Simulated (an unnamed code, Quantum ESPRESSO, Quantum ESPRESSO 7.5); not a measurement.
## Band edges of 2H-ZrCl2, 1 layer under strain

How do the band edges of 2H-ZrCl2, 1 layer move against the vacuum when the sheet is stretched?

Calculated with Quantum ESPRESSO 7.5; plane-wave DFT, PBE, GBRV ultrasoft pseudopotentials (geometry by the unnamed code with PAW datasets; geometry under PBE).

This is a report of a sequence of runs, with most program output left out.

### 1. The starting structure

The cell holds 3 atoms: 2 Cl and 1 Zr. Its edges and angles: a = 3.561 Å, b = 3.561 Å, c = 18.508 Å, α = 90.0°, β = 90.0°, γ = 120.0°. It derives from ZrCl2. Vacuum lies along c.

As a file:

```cif
data_structure
_symmetry_space_group_name_H-M 'P 1'
_symmetry_Int_Tables_number 1
_cell_length_a 3.5607
_cell_length_b 3.5607
_cell_length_c 18.5085
_cell_angle_alpha 90.000
_cell_angle_beta 90.000
_cell_angle_gamma 120.000
_cell_volume 203.22
loop_
_atom_site_label
_atom_site_type_symbol
_atom_site_fract_x
_atom_site_fract_y
_atom_site_fract_z
_atom_site_occupancy
Cl1 Cl 0.33333 0.66667 0.40522 1
Zr2 Zr 0.00000 0.00000 0.50000 1
Cl3 Cl 0.33333 0.66667 0.59478 1
```

This sheet is a model structure: its symmetry is held, and its stability is not tested here.

### 2. Relaxation with the unnamed code

The geometry comes first, from a plane-wave PAW code, so that the later runs on this slab share one structure.

input.yaml

```yaml
crystal:
  lattice:
    - [3.5607, 0.0, 0.0]
    - [-1.78035, 3.0836566553, 0.0]
    - [0.0, 0.0, 18.5084534599]
  atoms:
    - { symbol: Cl, position: [0.3333333333, 0.6666666667, 0.4052202425] }
    - { symbol: Zr, position: [0.0, 0.0, 0.5] }
    - { symbol: Cl, position: [0.3333333333, 0.6666666667, 0.5947797575] }
kpoints:
  mp_grid: { grid: [12, 12, 1] }
hamiltonian:
  xc: pbe
scf:
  occupations: { method: fermi_dirac, width: 0.05 }
  convergence: { dr2_threshold: 1.0e-08 }
efield:
  axis: 3
  dipole_correction: true
  ramp_position: 0.97
  ramp_width: 0.04
relax:
  f_tol: 0.01
  cell: { fix: [c, alpha, beta] }
output:
  write_potential: true
  write_density: true
  volumetric_format: npy
```

Started as:

```sh
> dft run input.yaml --threads 2 --pin off --max-ram 4096MiB --backend cpu --events-out ev --progress --plain --runs-dir out
```

The job ended after 18 s (2 threads of Intel Xeon Platinum 8259CL at 2.50GHz (Skylake/Cascade Lake), shared host; peak memory 0.49 GiB; 35 s of CPU time).

Relaxation path:

```csv
step,energy less that of the first step (eV),largest force component (eV/Å),pressure (GPa),volume (Å³)
1,0.0000,0.7271,-2.41,203.22
2,-0.1163,0.7747,1.61,184.41
3,-0.1757,0.1762,-0.24,185.86
4,-0.1797,0.0143,-0.07,187.24
5,-0.1798,0.0020,0.01,186.67
6*,-0.1795,0.0023,0.01,186.67
```

Relaxation steps marked * repeat the geometry before them on a plane-wave basis chosen anew for their cell, so energy and pressure can jump there.

Forces are held to the 6 operations that the run works with; a distortion that breaks them can't arise in this run.

```csv
cell as run,before,after,change
a (Å),3.561,3.413,-4.2 %
b (Å),3.561,3.413,-4.2 %
```

The atoms that moved most (Å, along periodic axes as changes of fractional coordinates times the final cell, across vacuum about the mean position):

```csv
atom,dx,dy,dz,length
Cl1,0.000,0.000,0.042,0.042
Cl3,0.000,0.000,-0.042,0.042
```

Final coordinates:

```cif
data_structure
_symmetry_space_group_name_H-M 'P 1'
_symmetry_Int_Tables_number 1
_cell_length_a 3.4126
_cell_length_b 3.4126
_cell_length_c 18.5085
_cell_angle_alpha 90.000
_cell_angle_beta 90.000
_cell_angle_gamma 120.000
_cell_volume 186.67
loop_
_atom_site_label
_atom_site_type_symbol
_atom_site_fract_x
_atom_site_fract_y
_atom_site_fract_z
_atom_site_occupancy
Cl1 Cl 0.33333 0.66667 0.40751 1
Zr2 Zr 0.00000 0.00000 0.50000 1
Cl3 Cl 0.33333 0.66667 0.59249 1
```

Read from the output:

| Item | Value |
| --- | --- |
| free energy | -6347.8694 eV |
| Fermi energy | 1.089 eV |
| gap by band count | 1.022 eV |
| symmetry operations | 6 |
| dipole along the normal | -4.06e-5 e·Å |
| vacuum level at the upper face over a Fermi level inside the gap | 3.579 eV |
| vacuum level at the lower face over a Fermi level inside the gap | 3.579 eV |

### 3. The script

Under ESM bc1 levels count from the vacuum, or from the mean of the two vacuum levels where the sheet has a dipole, so band edges at unlike strains can be compared.

Level of this step: plane-wave DFT, PBE, GBRV ultrasoft pseudopotentials (Quantum ESPRESSO 7.5).

run.py

```python
import json
import numpy as np
from ase import Atoms
from ase.calculators.espresso import Espresso, EspressoProfile

profile = EspressoProfile(command='mpirun -n 2 pw.x -nk 2', pseudo_dir='../pseudo')
pseudopotentials = {'Cl': 'cl_pbe_v1.4.uspp.F.UPF', 'Zr': 'zr_pbe_v1.uspp.F.UPF'}
system = {'ecutwfc': 40, 'ecutrho': 200, 'occupations': 'smearing', 'smearing': 'fd', 'degauss': 0.002}


def calculator(name, kpts, **extra):
    data = dict(control=dict(tprnfor=True, verbosity='high', disk_io='none'),
                system=system | extra,
                electrons=dict(conv_thr=1e-09, mixing_beta=0.4, mixing_mode='plain',
                               electron_maxstep=100))
    return Espresso(profile=profile, directory=name, pseudopotentials=pseudopotentials, kpts=kpts, input_data=data)


def centre(atoms):
    z = atoms.positions[:, 2]
    atoms.positions[:, 2] -= (z.max() + z.min()) / 2  # ESM wants the slab about z = 0
    return atoms

sheet = Atoms(
    ['Cl', 'Zr', 'Cl'],
    scaled_positions=[
        [0.3333333333, 0.6666666667, 0.4075095699],
        [0.0000000000, 0.0000000000, 0.4999998935],
        [0.3333333333, 0.6666666667, 0.5924905366]],
    cell=[
        [3.412640864231, 0.000000000000, 0.000000000000],
        [-1.706320432116, 2.955433682417, 0.000000000000],
        [0.000000000000, 0.000000000000, 18.508453459900]],
    pbc=True)

rows = []
for strain in [-0.03, -0.015, 0.0, 0.015, 0.03]:
    atoms = sheet.copy()
    atoms.set_cell(sheet.cell.array * [[1 + strain], [1 + strain], [1]], scale_atoms=True)
    atoms = centre(atoms)
    atoms.calc = calculator(f's{strain:+.3f}', (12, 12, 1), assume_isolated='esm', esm_bc='bc1', nbnd=17)
    energy = atoms.get_potential_energy()
    levels = np.array([atoms.calc.get_eigenvalues(kpt=i) for i in range(len(atoms.calc.get_ibz_k_points()))])
    top, bottom = levels[:, 12].max(), levels[:, 13].min()
    direct = (levels[:, 13] - levels[:, 12]).min()
    rows.append([strain, energy, top, bottom, direct])
    print(f'strain {strain:+.3f}: E = {energy:.5f} eV, valence top {top:.3f}, conduction bottom {bottom:.3f}, '
          f'gap {bottom - top:.3f}, least direct gap {direct:.3f} eV')

x, energy, top, bottom, direct = np.array(rows).T
area = np.linalg.norm(np.cross(*sheet.cell[:2]))
stiffness = np.polyfit(x, energy, 2)[0] / area * 16.0218  # C11 + C12, heights clamped
print(f'valence and conduction edges move by {np.polyfit(x, top, 1)[0]:.2f} and {np.polyfit(x, bottom, 1)[0]:.2f} eV per unit biaxial strain')
print(f'C11 + C12 with clamped heights: {stiffness:.1f} N/m')
json.dump(dict(rows=rows, stiffness=stiffness), open('result.json', 'w'))
```

Started as:

```sh
> OMP_NUM_THREADS=1 python run.py
```

This step gave:

| Item | Value |
| --- | --- |
| biaxial stiffness | 123.9 N/m |

Band edge from the vacuum level against biaxial strain:

```csv
biaxial strain (%),valence top (eV),conduction bottom (eV)
-3.00,-3.92,-2.96
-1.50,-3.98,-2.99
0.00,-4.04,-3.02
1.50,-4.10,-3.05
3.00,-4.16,-3.09
```

Gap against biaxial strain:

```csv
biaxial strain (%),on the mesh (eV),least direct (eV)
-3.00,0.961,1.71
-1.50,0.994,1.65
0.00,1.02,1.58
1.50,1.05,1.52
3.00,1.06,1.43
```

Table of energy over the lowest by biaxial strain:

```csv
biaxial strain (%),energy over the lowest (meV)
-3.00,74.9
-1.50,17.8
0.00,0
1.50,17.2
3.00,65.4
```

### 4. Running the series: LDA, GBRV ultrasoft

Level of this step: plane-wave DFT, LDA, GBRV ultrasoft pseudopotentials (Quantum ESPRESSO 7.5).

run.py is the input of step 3 with these lines changed:

```diff
@@ -6,3 +6,3 @@
 profile = EspressoProfile(command='mpirun -n 2 pw.x -nk 2', pseudo_dir='../pseudo')
-pseudopotentials = {'Cl': 'cl_pbe_v1.4.uspp.F.UPF', 'Zr': 'zr_pbe_v1.uspp.F.UPF'}
+pseudopotentials = {'Cl': 'cl_lda_v1.4.uspp.F.UPF', 'Zr': 'zr_lda_v1.uspp.F.UPF'}
 system = {'ecutwfc': 40, 'ecutrho': 200, 'occupations': 'smearing', 'smearing': 'fd', 'degauss': 0.002}
```

Started as:

```sh
> OMP_NUM_THREADS=1 python run.py
```

Read from the output:

```
biaxial stiffness : 114.1 N/m
```

The band edge from the vacuum level by biaxial strain:

```csv
biaxial strain (%),valence top (eV),conduction bottom (eV)
-3.00,-4.15,-3.22
-1.50,-4.21,-3.25
0.00,-4.27,-3.28
1.50,-4.33,-3.31
3.00,-4.38,-3.34
```

Table of gap by biaxial strain:

```csv
biaxial strain (%),on the mesh (eV),least direct (eV)
-3.00,0.928,1.69
-1.50,0.963,1.63
0.00,0.993,1.57
1.50,1.02,1.51
3.00,1.04,1.41
```

Energy over the lowest against biaxial strain:

```csv
biaxial strain (%),energy over the lowest (meV)
-3.00,0
-1.50,17.4
0.00,71.2
1.50,157
3.00,272
```

### 5. The arithmetic

Under equal strain ε in the plane, E = A (C11 + C12) ε². From the points at ±1.5 %: d²E/dε² = (17.77 + 17.20 − 2 × 0.00) meV / 0.015² = 155 eV, and 155/(2 × 10.086 Å²) × 16.02 = 123 N/m.

### 6. What came out

```json
{
 "C11 + C12, heights clamped, PBE, GBRV ultrasoft": "124 N/m",
 "gap on the mesh at zero strain, PBE, GBRV ultrasoft": "1.02 eV",
 "valence top below the vacuum at zero strain, PBE, GBRV ultrasoft": "4.04 eV",
 "shift of the valence top per unit biaxial strain, PBE, GBRV ultrasoft": "-4.0 eV",
 "shift of the conduction bottom per unit biaxial strain, PBE, GBRV ultrasoft": "-2.3 eV",
 "C11 + C12, heights clamped, LDA, GBRV ultrasoft": "114 N/m",
 "gap on the mesh at zero strain, LDA, GBRV ultrasoft": "0.99 eV",
 "valence top below the vacuum at zero strain, LDA, GBRV ultrasoft": "4.27 eV",
 "shift of the valence top per unit biaxial strain, LDA, GBRV ultrasoft": "-3.8 eV",
 "shift of the conduction bottom per unit biaxial strain, LDA, GBRV ultrasoft": "-2.0 eV"
}
```

The sheet's biaxial stiffness comes to 124 N/m and its gap at zero strain to 1.02 eV (PBE, GBRV ultrasoft). From −3 % to +3 % the gap on the mesh goes from 0.96 to 1.06 eV; it is indirect at every strain. Heights are clamped under strain, which makes a sheet with several atomic planes too stiff. Zero strain is the PBE cell; under LDA the energy is lowest at or beyond the end of the range, so its stiffness is taken away from its own minimum. Semilocal gaps are too small. Spin-orbit coupling is left out; depending on the atoms that carry the levels of interest, it can split and shift them by tens to hundreds of meV.

[Logs are printed without paths, hosts, clocks, repeated set-up lines and the standing remarks that a program may print on its own settings, such as how far it seeks lower states.]

[Hosts, paths, dates, database ids (printed as entryN), source tags and the programs' standing remarks are cut or masked in the printed files.]

[Maps of the electrostatic potential energy from the unnamed code leave out the sawtooth potential of an applied field or a dipole correction, so their vacuum need not be flat; planar profiles and work functions include it.]
